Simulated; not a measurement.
# Alpha-Al2Se3 ferroelectric layer bilayer (AB) in a perpendicular field

Wanted: the out-of-plane response of the alpha-Al2Se3 ferroelectric layer bilayer (AB). A positive field points along +c.

Method: plane-wave DFT, PBE-D3(BJ), built-in PAW.

## (1) Starting point

The cell holds 10 atoms: 6 Se and 4 Al. Cell: a = 3.790 Å, b = 3.790 Å, c = 63.624 Å, α = 90.0°, β = 90.0°, γ = 120.0°. Regions: layer 1: alpha-Al2Se3 ferroelectric layer, 5 atoms (3 Se and 2 Al); layer 2: alpha-Al2Se3 ferroelectric layer, 5 atoms (3 Se and 2 Al). Vacuum lies along c.

## (2) Relaxing the slab

The starting cell is a guess, so the in-plane lattice and the atoms are relaxed first, with the slab cut off from its images along the normal.

File input.yaml:

```yaml
crystal:
  lattice:
    - [3.79, 0.0, 0.0]
    - [-1.895, 3.2822362803, 0.0]
    - [0.0, 0.0, 63.6242369205]
  atoms:
    - { symbol: Se, position: [0.0, 0.0, 0.3717136919] }
    - { symbol: Al, position: [0.3333333333, 0.6666666667, 0.3916744323] }
    - { symbol: Se, position: [0.3333333333, 0.6666666667, 0.4295530791] }
    - { symbol: Al, position: [0.6666666667, 0.3333333333, 0.4559916136] }
    - { symbol: Se, position: [0.0, 0.0, 0.4756382147] }
    - { symbol: Se, position: [0.6666666667, 0.3333333333, 0.5243617853] }
    - { symbol: Al, position: [0.0, 0.0, 0.5443225257] }
    - { symbol: Se, position: [0.0, 0.0, 0.5822011725] }
    - { symbol: Al, position: [0.3333333333, 0.6666666667, 0.608639707] }
    - { symbol: Se, position: [0.6666666667, 0.3333333333, 0.6282863081] }
  periodic: [true, true, false]
kpoints:
  mp_grid: { grid: [12, 12, 1] }
hamiltonian:
  xc: pbe
  dispersion: d3bj
scf:
  occupations: { method: fermi_dirac, width: 0.05 }
  convergence: { dr2_threshold: 1.0e-09 }
relax:
  f_tol: 0.004
  max_steps: 90
  cell: {}
output:
  write_potential: true
  write_density: true
  volumetric_format: npy
```

Started as:

```console
> dft run input.yaml --threads 4 --pin off --max-ram 8192MiB --backend cpu --events-out ev --progress --plain --runs-dir out
```

Numbers of over 12 decimals in the logs are rounded to 6 here.

The program printed:

```text
Warning: relax.cell: scf.convergence.dr2_threshold = 1e-9 eV is looser than the 1.4430733896e-10 eV advised for a relaxation that steers and ends on the stress (1e-10 eV for each atom of the cell: 10, times the square of relax.cell.stress_2d_tol = 0.05 N/m over 26.3 Å (the atoms' height at the walk's start and 5 Å past either face), 1.899e-2 GPa, over a crystal's default 0.05). What an SCF threshold leaves in a stress goes as its square root, and in the free energy as the threshold itself, and one threshold admits the most on a small cell: [figures from the program's tests cut] Set scf.convergence.dr2_threshold to 1.4430733896e-10 eV or tighter. [rest of the remark cut]
Engine: dft, x86_64-unknown-linux-gnu
Pseudopotentials: kind: paw
Pseudopotential: Se, paw, valence charge 16, recommended cutoff 420 eV (normal), Se.paw
Pseudopotential: Al, paw, valence charge 3, recommended cutoff 420 eV (normal), Al.paw
Functional definition: PBE
  parameter kappa = 0.804
  parameter beta = 0.066725
  exchange = pbe_x(kappa = kappa, mu = beta*pi^2/3)
  correlation = pbe_c(beta = beta)
Crystal: 10 atoms, lattice volume = 791.465 Å³
Basis set: ecut = 420 eV, 15513 PW (Γ), exchange–correlation on 54×54×864 points (8 copies of the dense FFT grid, shifted against one another)
Bands: 65, of which v1, the nominal top of the filled ones, is band 54 counted from 1 (53 counted from 0)
Symmetry: 6 space group operations
Space group: P3m1 (ITA 156), of the structure as read, at distance tolerance 9.3e-5 Å
k-points: 19 of 144 (time reversal used)
Non-local potential: Se, projectors of the file, l = 0: 2, l = 1: 2, l = 2: 3, l = 3: 1
Non-local potential: Al, projectors of the file, l = 0: 2, l = 1: 2, l = 2: 1
PAW form: soft (Blöchl's): semilocal exchange-correlation on the pseudo side does not see the compensation charge
PAW one-centre angular grid: Se, 590 points (default); XC on 64 Gauss nodes
PAW one-centre angular grid: Al, 110 points (default); XC on 64 Gauss nodes
Initial density: superposition of atomic densities (neutral atoms: chi_scale 0, normalization atom), corrected by the library's trained network
Initial wavefunctions: pseudopotential atomic-orbital guess
Functional: x = pbe(κ = 0.804, μ = 0.219515), c = pbe(β = 0.066725)
SCF iter   1: F=—  HF=-34975.247486 eV  |F-HF|=—  |Δ(HF+E_count)|=         —  Δρ=1.58e-3  dr2=1.15e0  ethr=1.77e-3  ⟨swp⟩=14.6  Hψ=6922  notcnv=0  defer=19
preconditioner: auto → Resta (q_TF=auto, 1.958 Å⁻¹)  ε∞=2.0  [insulator: Δε(μ)=1.285 eV  Ē_g=9.169 eV  σ=0.050 eV  W_gap=1.00  n_scr=92 (ndim 8)  ℏωp=9.1 eV  f_vac=0.687  D(μ)=0.00/eV (n_scr^D=0)  ε∞_Penn≈2.0  vacuum switching on, ρ_ref=6.1e-3 e/Å³]
SCF iter   2: F=—  HF=-34977.849382 eV  |F-HF|=—  |Δ(HF+E_count)|=    2.60e0  Δρ=2.54e-2  dr2=8.00e2  ethr=1.07e-3  ⟨swp⟩=5.4  Hψ=2224  notcnv=0  defer=84  recentre
preconditioner: auto → LDOS  [metal: Δε(μ)=0.008 eV  Ē_g=8.392 eV  σ=0.050 eV  W_gap=0.04  n_scr=92 (ndim 8)  ℏωp=9.1 eV  f_vac=0.687  D(μ)=8.61/eV (n_scr^D=28)  β→1.0]
SCF iter   3: F=—  HF=-34975.229939 eV  |F-HF|=—  |Δ(HF+E_count)|=    2.62e0  Δρ=1.22e-3  dr2=9.81e-1  ethr=1.07e-3  ⟨swp⟩=4.5  Hψ=2174  notcnv=0  defer=43
SCF iter   4: F=—  HF=-34975.204041 eV  |F-HF|=—  |Δ(HF+E_count)|=   2.59e-2  Δρ=8.25e-4  dr2=6.69e-1  ethr=9.09e-4  ⟨swp⟩=2.4  Hψ=1829  notcnv=0  defer=51
SCF iter   5: F=—  HF=-34975.190305 eV  |F-HF|=—  |Δ(HF+E_count)|=   1.37e-2  Δρ=6.61e-4  dr2=5.55e-1  ethr=6.19e-4  ⟨swp⟩=2.0  Hψ=1520  notcnv=0  defer=61
SCF iter   6: F=—  HF=-34975.182711 eV  |F-HF|=—  |Δ(HF+E_count)|=   7.59e-3  Δρ=6.70e-4  dr2=4.99e-1  ethr=5.13e-4  ⟨swp⟩=2.2  Hψ=1473  notcnv=0  defer=66
SCF iter   7: F=—  HF=-34975.176193 eV  |F-HF|=—  |Δ(HF+E_count)|=   6.52e-3  Δρ=5.89e-4  dr2=4.45e-1  ethr=4.62e-4  ⟨swp⟩=1.6  Hψ=1446  notcnv=0  defer=71
SCF iter   8: F=—  HF=-34975.161342 eV  |F-HF|=—  |Δ(HF+E_count)|=   1.49e-2  Δρ=5.25e-4  dr2=3.46e-1  ethr=4.12e-4  ⟨swp⟩=1.9  Hψ=1327  notcnv=0  defer=73
SCF iter   9: F=—  HF=-34975.148237 eV  |F-HF|=—  |Δ(HF+E_count)|=   1.31e-2  Δρ=4.49e-4  dr2=2.58e-1  ethr=3.20e-4  ⟨swp⟩=1.9  Hψ=1346  notcnv=0  defer=83
SCF iter  10: F=—  HF=-34975.133452 eV  |F-HF|=—  |Δ(HF+E_count)|=   1.48e-2  Δρ=4.66e-4  dr2=1.30e-1  ethr=2.39e-4  ⟨swp⟩=2.5  Hψ=1542  notcnv=0  defer=80
SCF iter  11: F=—  HF=-34975.116852 eV  |F-HF|=—  |Δ(HF+E_count)|=   1.66e-2  Δρ=6.84e-4  dr2=1.74e-2  ethr=1.20e-4  ⟨swp⟩=3.8  Hψ=1676  notcnv=0  defer=78
SCF iter  12: F=—  HF=-34975.111551 eV  |F-HF|=—  |Δ(HF+E_count)|=   5.30e-3  Δρ=1.05e-4  dr2=1.74e-3  ethr=1.61e-5  ⟨swp⟩=3.8  Hψ=2256  notcnv=0  defer=74
SCF iter  13: F=—  HF=-34975.111407 eV  |F-HF|=—  |Δ(HF+E_count)|=   1.45e-4  Δρ=4.70e-5  dr2=2.79e-4  ethr=1.61e-6  ⟨swp⟩=3.1  Hψ=1795  notcnv=0  defer=68
SCF iter  14: F=—  HF=-34975.111386 eV  |F-HF|=—  |Δ(HF+E_count)|=   2.07e-5  Δρ=2.57e-5  dr2=5.59e-5  ethr=2.58e-7  ⟨swp⟩=2.8  Hψ=1696  notcnv=0  defer=68
SCF iter  15: F=—  HF=-34975.111486 eV  |F-HF|=—  |Δ(HF+E_count)|=   9.97e-5  Δρ=1.72e-5  dr2=6.29e-5  ethr=5.18e-8  ⟨swp⟩=2.1  Hψ=1615  notcnv=0  defer=68
SCF iter  16: F=—  HF=-34975.111482 eV  |F-HF|=—  |Δ(HF+E_count)|=   3.89e-6  Δρ=9.70e-6  dr2=2.03e-5  ethr=5.18e-8  ⟨swp⟩=1.6  Hψ=1258  notcnv=0  defer=68
SCF iter  17: F=—  HF=-34975.111482 eV  |F-HF|=—  |Δ(HF+E_count)|=   2.08e-7  Δρ=3.50e-6  dr2=3.03e-6  ethr=1.88e-8  ⟨swp⟩=2.1  Hψ=1475  notcnv=0  defer=68
SCF iter  18: F=—  HF=-34975.111596 eV  |F-HF|=—  |Δ(HF+E_count)|=   1.14e-4  Δρ=7.92e-7  dr2=8.94e-8  ethr=2.81e-9  ⟨swp⟩=2.0  Hψ=1497  notcnv=0  defer=68
SCF iter  19: F=—  HF=-34975.111596 eV  |F-HF|=—  |Δ(HF+E_count)|=   1.12e-8  Δρ=3.09e-7  dr2=2.80e-9  ethr=8.28e-11  ⟨swp⟩=2.7  Hψ=1635  notcnv=0  defer=68
SCF iter  20: F=-34975.111596 eV  HF=-34975.111596 eV  |F-HF|=3.09e-9  |Δ(HF+E_count)|=   1.35e-9  Δρ=1.40e-7  dr2=2.07e-10  ethr=1.00e-12  ⟨swp⟩=10.9  Hψ=7768  notcnv=0
SCF 1 converged in 20 iterations: F = -34975.111596 eV  dr2 = 2.07e-10
  greatest PAW one-centre occupation: 1.000 electrons in one spin orbital (limit 2), on the Se atom at site 2 (counted from 0), in its partial waves of l = 2
relax step   1: F+E_penalty+E_count = -34975.11159633 eV  Δ(F+E_penalty+E_count) = +0.000e0 eV  max|allowed force component| = 1.196e0 eV/Å  Δτ_max = 0.0000 Å  P = -6.609 N/m  Ω = 791.465 Å³  fix = [c, alpha, beta]  reactions: c +0.000 N/m  (20 SCF iters, accepted)
Crystal: 10 atoms, lattice volume = 781.411 Å³
Basis set: ecut = 420 eV, 15321 PW (Γ), exchange–correlation on 54×54×864 points (8 copies of the dense FFT grid, shifted against one another)
Initial density: handed on by an earlier stage of this run
[...]
relax step   4: F+E_penalty+E_count = -34975.54815965 eV  Δ(F+E_penalty+E_count) = -2.442e-3 eV  max|allowed force component| = 3.936e-2 eV/Å  Δτ_max = 0.0101 Å  P = +0.023 N/m  Ω = 770.803 Å³  energy of the carried Pulay correction = +7.844e-4 eV  fix = [c, alpha, beta]  reactions: c +0.000 N/m  (9 SCF iters, accepted)
[...]
relax step   5: F+E_penalty+E_count = -34975.54828311 eV  Δ(F+E_penalty+E_count) = -1.235e-4 eV  max|allowed force component| = 2.208e-2 eV/Å  Δτ_max = 0.0064 Å  P = +0.015 N/m  Ω = 770.678 Å³  energy of the carried Pulay correction = +7.892e-4 eV  fix = [c, alpha, beta]  reactions: c +0.000 N/m  (8 SCF iters, accepted)
[...]
relax step   6: F+E_penalty+E_count = -34975.54832339 eV  Δ(F+E_penalty+E_count) = -4.028e-5 eV  max|allowed force component| = 1.671e-3 eV/Å  Δτ_max = 0.0045 Å  P = -0.007 N/m  Ω = 770.734 Å³  energy of the carried Pulay correction = +7.871e-4 eV  fix = [c, alpha, beta]  reactions: c -0.000 N/m  (8 SCF iters, accepted)
Basis set: ecut = 420 eV, 15141 PW (Γ), exchange–correlation on 50×50×864 points (8 copies of the dense FFT grid, shifted against one another)
Initial wavefunctions: pseudopotential atomic-orbital guess (no wavefunctions were taken with the density)
iter 1 solved again at ethr=4.31e-7 eV; its pass at ethr=3.10e-3 eV (dr2=4.66e-4 eV) is discarded
SCF iter   1: F=—  HF=-34975.547373 eV  |F-HF|=—  |Δ(HF+E_count)|=         —  Δρ=8.00e-6  dr2=1.41e-7  ethr=4.31e-7  ⟨swp⟩=5.8  Hψ=11445  notcnv=0
eigensolver tolerance schedule: the retry pair's looser diagonalisation over-reported the residual by 3306.70 of it (diagonalisation noise at 0.85 of the residual, at the tolerance the schedule requests for it); recorded, not acted on — ethr = c·dr2/N_el stays at c = 1.0e-1
preconditioner: auto → LDOS  [insulator: Δε(μ)=0.171 eV  Ē_g=9.327 eV  σ=0.050 eV  W_gap=0.67  n_scr=80 (ndim 8)  ℏωp=9.3 eV  f_vac=0.696  D(μ)=0.51/eV (n_scr^D=6)  ε∞_Penn≈2.0  β→1.0]
SCF iter   2: F=—  HF=-34975.547594 eV  |F-HF|=—  |Δ(HF+E_count)|=   2.20e-4  Δρ=4.57e-6  dr2=9.19e-7  ethr=1.30e-10  ⟨swp⟩=5.0  Hψ=4063  notcnv=0
SCF iter   3: F=—  HF=-34975.547593 eV  |F-HF|=—  |Δ(HF+E_count)|=   1.45e-7  Δρ=2.82e-6  dr2=6.22e-7  ethr=1.30e-10  ⟨swp⟩=3.8  Hψ=2620  notcnv=0
SCF iter   4: F=—  HF=-34975.547593 eV  |F-HF|=—  |Δ(HF+E_count)|=   7.75e-8  Δρ=9.53e-7  dr2=2.59e-8  ethr=1.30e-10  ⟨swp⟩=3.0  Hψ=1934  notcnv=0
SCF iter   5: F=—  HF=-34975.547593 eV  |F-HF|=—  |Δ(HF+E_count)|=   3.00e-9  Δρ=3.95e-7  dr2=1.02e-8  ethr=2.40e-11  ⟨swp⟩=3.0  Hψ=1910  notcnv=0
SCF iter   6: F=-34975.547593 eV  HF=-34975.547593 eV  |F-HF|=9.31e-10  |Δ(HF+E_count)|=  2.62e-10  Δρ=1.66e-7  dr2=6.98e-10  ethr=1.00e-12  ⟨swp⟩=14.0  Hψ=9655  notcnv=0
SCF 7 converged in 6 iterations: F = -34975.547593 eV  dr2 = 6.98e-10
relax step   7: F+E_penalty+E_count = -34975.54759328 eV  Δ(F+E_penalty+E_count) = +7.301e-4 eV  max|allowed force component| = 1.638e-3 eV/Å  Δτ_max = 0.0000 Å  P = -0.014 N/m  Ω = 770.734 Å³  fix = [c, alpha, beta]  reactions: c -0.000 N/m  stress off target by 1.44e-2 N/m on what of the cell is left free  SCF on the basis re-selected at this cell (its energy is not comparable with the rows above)  (6 SCF iters)
basis re-selected at this cell: Δ(F+E_penalty+E_count) = +7.301e-4 eV, ΔP = -0.007 N/m vs the last step (what re-selecting the basis moved, of the pressure what is left beyond the Pulay correction that the steps carried, after the strain that the cell walked since its last selection, with what the two solves' SCF thresholds leave and, on support functions, any second-order correction that the steps lacked; it is no measure of the basis error at this ecutwfc). The dense FFT grid was sized anew with the basis: this SCF ran on 25×25×432 points, the steps before it on 27×27×432, so part of this shift can come from that change (see relax.cell in the input reference). [rest of the remark cut]
WARN: The input density's exchange-correlation potential varies sharply where the density is thin. Do not read a vacuum level from v_tot or v_xc, or from such a field of the output density. On a cell that repeats whose density bears no net charge and no dipole along the vacuum's axis use v_es (v_loc + v_h of the components); under efield.dipole_correction with no amplitude use v_es + v_field, which holds any external [...]
SCF converged after 6 iterations
Free energy (F): -34975.547593 eV
Harris-Foulkes:  -34975.547593 eV  (|F-HF|=9.31e-10)
Internal energy: -34975.542799 eV  (E = F + TS)
E sigma→0 (E₀):  -34975.545196 eV
Entropy (-TS):   -0.004794 eV (-0.479 meV/atom)
Fermi energy:    -4.693787 eV
--- Per-component energies (eV) ---
  E_band       = -3675.896330
  E_kinetic    = 810.002339
  E_local      = -861462.681838  (includes V_loc(G=0)·N_el)
  E_nonlocal   = -3537.652670
  E_hartree    = 429960.076201
  E_xc         = -787.651450
  E_vxc        = -709.553094  (∫ρ·V_xc dr)
  E_paw        = -13334.401557  (= ΣΔE_a)
  E_vpaw       = 1303.841825  (= ΣTr[D̂ρ^β])
  E_aug_tail   = -0.003564  (compensation charges beyond the density's cutoff)
  E_ewald      = 413379.695516
  E_disp       = -2.925776  (pairwise vdW)
  E_smearing   = -0.004794  (= −TS)
  E_closure    = -0.000000  (closes the sum)
  Σ components = -34975.547593   (vs F -34975.547593, Δ=0.00e0)
--- Forces (eV/Å), atoms counted from 1 ---
  atom   1  Se    -0.00000000    -0.00000000     0.00013904
  atom   2  Al     0.00000000     0.00000000     0.00012365
  atom   3  Se     0.00000000    -0.00000000     0.00104139
  atom   4  Al     0.00000000    -0.00000000    -0.00033487
  atom   5  Se     0.00000000     0.00000000    -0.00062472
  atom   6  Se    -0.00000000    -0.00000000    -0.00060471
  atom   7  Al     0.00000000     0.00000000    -0.00014611
  atom   8  Se    -0.00000000    -0.00000000    -0.00163730
  atom   9  Al     0.00000000    -0.00000000     0.00116117
  atom  10  Se     0.00000000     0.00000000     0.00089237
  max |Σ_I F_I| component: 9.89e-6 eV/Å
--- 2D stress c σ (N/m, compression-positive) ---
       -0.014357      -0.000000       0.000000
       -0.000000      -0.014357       0.000000
        0.000000       0.000000      -0.000000
  P = ½ c Tr σ = -0.0144 N/m
--- Band table (eV; the first three rows and the last of 19) ---
  k-point 0: bands = [... 50 lower, -5.2949, -5.2949, -4.8520, -4.8520, -4.3838, -3.1967, -2.6599, -2.2722, ... 7 higher]
  k-point 1: bands = [... 50 lower, -5.6536, -5.4911, -5.1956, -4.8074, -3.9713, -2.8043, -2.3419, -2.2235, ... 7 higher]
  k-point 2: bands = [... 50 lower, -5.9856, -5.8624, -5.6373, -4.8319, -3.5249, -2.7897, -2.3312, -1.9712, ... 7 higher]
  k-point 18: bands = [... 50 lower, -7.4709, -6.9083, -6.6835, -5.2534, -4.1334, -3.0832, -2.6689, -1.7206, ... 7 higher]
  the weakly bound empty levels are not read free of the cell's end (no_gap_told)
--- Relaxed structure (6 steps of the walk, 6 accepted, 1 SCFs on fresh bases) ---
  F+E_penalty+E_count = -34975.54759328 eV   max|allowed force component| = 1.638e-3 eV/Å   (the final SCF, on the basis selected at the relaxed cell)
  cell:  # Å, volume = 770.7340 Å³
    - [3.740035, -3.698155442432155e-18, 0]
    - [-1.870017, 3.238965, 0]
    - [0, 0, 63.6242369205]
  atoms:
    - { symbol: Se, position: [0, 0, 0.376924] }
    - { symbol: Al, position: [0.333333, 0.666667, 0.394827] }
    - { symbol: Se, position: [0.333333, 0.666667, 0.431209] }
    - { symbol: Al, position: [0.666667, 0.333333, 0.455764] }
    - { symbol: Se, position: [0, 0, 0.475143] }
    - { symbol: Se, position: [0.666667, 0.333333, 0.525873] }
    - { symbol: Al, position: [0, 0, 0.543708] }
    - { symbol: Se, position: [0, 0, 0.580094] }
    - { symbol: Al, position: [0.333333, 0.666667, 0.604695] }
    - { symbol: Se, position: [0.666667, 0.333333, 0.624145] }
```

Run time: 5.9 min. Hardware: 4 threads of AMD EPYC (Zen 3), shared host; peak memory 1.8 GiB; 22 min of CPU time.

Step by step:

```
step  energy less that of the first step (eV)  largest force component (eV/Å)  volume (Å³)
   1                                   0.0000                          1.1959       791.46
   2                                  -0.3971                          0.3677       781.41
   3                                  -0.4341                          0.1932       770.06
   4                                  -0.4366                          0.0394       770.80
   5                                  -0.4367                          0.0221       770.68
   6                                  -0.4367                          0.0017       770.73
  7*                                  -0.4360                          0.0016       770.73
```

Relaxation steps marked * repeat the geometry before them on a plane-wave basis chosen anew for their cell, so energy and pressure can jump there.

Forces are held to the 6 operations that the run works with; a distortion that breaks them can't arise in this run.

```
cell as run  before  after  change
      a (Å)   3.790  3.740  -1.3 %
      b (Å)   3.790  3.740  -1.3 %
```

The atoms that moved most (Å, along periodic axes as changes of fractional coordinates times the final cell, across vacuum about the mean position):

```
atom     dx     dy      dz  length
 Se1  0.000  0.000   0.332   0.332
Se10  0.000  0.000  -0.263   0.263
 Al9  0.000  0.000  -0.251   0.251
 Al2  0.000  0.000   0.201   0.201
 Se8  0.000  0.000  -0.134   0.134
 Se3  0.000  0.000   0.105   0.105
 Se6  0.000  0.000   0.096   0.096
 Al7  0.000  0.000  -0.039   0.039
```

Final coordinates:

```cif
data_structure
_symmetry_space_group_name_H-M 'P 1'
_symmetry_Int_Tables_number 1
_cell_length_a 3.7400
_cell_length_b 3.7400
_cell_length_c 63.6242
_cell_angle_alpha 90.000
_cell_angle_beta 90.000
_cell_angle_gamma 120.000
_cell_volume 770.73
loop_
_atom_site_label
_atom_site_type_symbol
_atom_site_fract_x
_atom_site_fract_y
_atom_site_fract_z
_atom_site_occupancy
Se1 Se 0.00000 0.00000 0.37692 1
Al2 Al 0.33333 0.66667 0.39483 1
Se3 Se 0.33333 0.66667 0.43121 1
Al4 Al 0.66667 0.33333 0.45576 1
Se5 Se 0.00000 0.00000 0.47514 1
Se6 Se 0.66667 0.33333 0.52587 1
Al7 Al 0.00000 0.00000 0.54371 1
Se8 Se 0.00000 0.00000 0.58009 1
Al9 Al 0.33333 0.66667 0.60469 1
Se10 Se 0.66667 0.33333 0.62415 1
```

Numbers from this step:

```yaml
energy_at_zero_smearing: -34975.5452 eV
```

The lattice constant a goes from 3.790 to 3.740 Å.

(Continued in part 2 of 3.)

[Logs are printed without paths, hosts, clocks, repeated set-up lines and the standing remarks that a program may print on its own settings, such as how far it seeks lower states.]

[Hosts, paths, dates, database ids (printed as entryN), source tags and the programs' standing remarks are cut or masked in the printed files.]

[Maps of the electrostatic potential energy from the program leave out the sawtooth potential of an applied field or a dipole correction, so their vacuum need not be flat; planar profiles and work functions include it.]
